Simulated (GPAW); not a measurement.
Entries from a set of simulations; values are calculated unless marked as measured.

**The basis that the transmission of a Ru chain with two Se atoms in line needs**

The cell holds 16 atoms: 14 Ru and 2 Se. Its edges and angles: a = 9.000 Å, b = 9.000 Å, c = 36.037 Å, α = 90.0°, β = 90.0°, γ = 90.0°. Regions: left lead, 7 atoms (7 Ru); channel, 2 atoms (2 Se); right lead, 7 atoms (7 Ru). Vacuum lies along a and b. The structure is stacked along c, and the current runs across the ab planes.

```yaml
method: GPAW LCAO, PAW setups; Landauer transmission from Green's functions with principal layers (ASE), zero bias (and 1 further level or step)
program: GPAW 26.7.0
settings_of_one_run: DZP basis, PBE, grid spacing 0.2 Å, smearing width 0.1 eV, energies (-2, 2, 0.05) eV, broadening 0.0001 eV, 1×1×2 SCF mesh, 10 k-points along the leads, period 11.25 Å, temperature 77 K, bias (0.1, 0.2, 0.5, 1, 1.5, 2) V
cost: 6 runs, 34 min in all on 1 thread of Intel Xeon Platinum 8259CL at 2.50GHz (Skylake/Cascade Lake), shared host (the runs of this entry)
notes: The geometry was built from estimated bond lengths and not relaxed, so the numbers describe this model structure. The run had no spin polarisation, so a magnetic state, which chains and small molecules with open shells often have, wasn’t tested. The currents use the zero-bias T(E) throughout, which holds only while the bias is small against the distance to the nearest feature.
conductance: 2.49 G₀
transmission_at_the_fermi_level_mean_of_the_spins: 2.49
thermopower: about 0 (under 1.5 μV/K)
```

In the dzp basis the junction conducts 2.49 G₀ at 77 K, with T = 2.49 a spin at the Fermi level; the sz basis reaches that conductance within 10 %. At the Fermi level the three most open eigenchannels pass 0.89, 0.80 and 0.80.

[Logs are printed without paths, hosts, clocks, repeated set-up lines and the standing remarks that a program may print on its own settings, such as how far it seeks lower states.]

[Hosts, paths, dates, database ids (printed as entryN), source tags and the programs' standing remarks are cut or masked in the printed files.]
